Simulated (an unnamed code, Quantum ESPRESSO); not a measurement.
# 1T-SnS2, 2 layers, AA stacking: the energy at a withheld member of a series

Method. Quantum ESPRESSO 7.5, PBE-D3(BJ), GBRV ultrasoft. Cell and atoms are first relaxed with a D3(BJ) correction; each strained cell is then held and the atoms relax in it. A periodic run with 15 Å of vacuum in the starting cell gives the vacuum levels, and bands follow along a path. The series steps biaxial strain. Energies count from the lowest.

| biaxial strain | energy (eV) |
| --- | --- |
| -4 % | 0.2946 |
| -3 % | 0.1735 |
| -2 % | 0.0857 |
| -1 % | 0.0295 |
| 0 % | 0.0010 |
| 1 % | 0.0000 |
| 2 % | 0.0217 |
| 3 % | 0.0666 |

**Question.** What is the energy at 4 %?

By hand: The rows at 2 % and 3 % give a slope of (0.0666 − (0.0217))/(3 − (2)) = 0.0449, so a straight line gives 0.1115 eV. A parabola through these and the row at 1 % gives 0.1347 eV.

**Check.** 0.1323 eV. The line misses by −0.0208 and the parabola by +0.0024 eV. The parabola does better.

**Limits.** Semilocal gaps are too small; the 1×1 cell can't ripple over many cells under compression as a free sheet would. No spin-orbit coupling.

Wall times in the study that this comes from, which may hold more runs than are used here (SnS2, 6 atoms), all on 4 MPI ranks of Arm Neoverse V1, shared host:

| program | run | level | k-mesh | cutoff | runs | wall time |
| --- | --- | --- | --- | --- | --- | --- |
| Quantum ESPRESSO's pw.x | relaxation of atoms | PBE-D3(BJ) | 12×12×1 | 50 Ry | 9 | 58 s to 21 min each |
| Quantum ESPRESSO's pw.x | SCF | PBE | 12×12×1 | 40 Ry | 9 | 43 to 52 s each |
| Quantum ESPRESSO's pp.x | post-processing | PBE | – | – | 9 | 1 to 1.1 s each |
| Quantum ESPRESSO's pw.x | bands at fixed density | PBE | – | 40 Ry | 9 | 61 to 65 s each |

Each time is that of one step. Some steps read the files of earlier runs, which need not all be listed here.
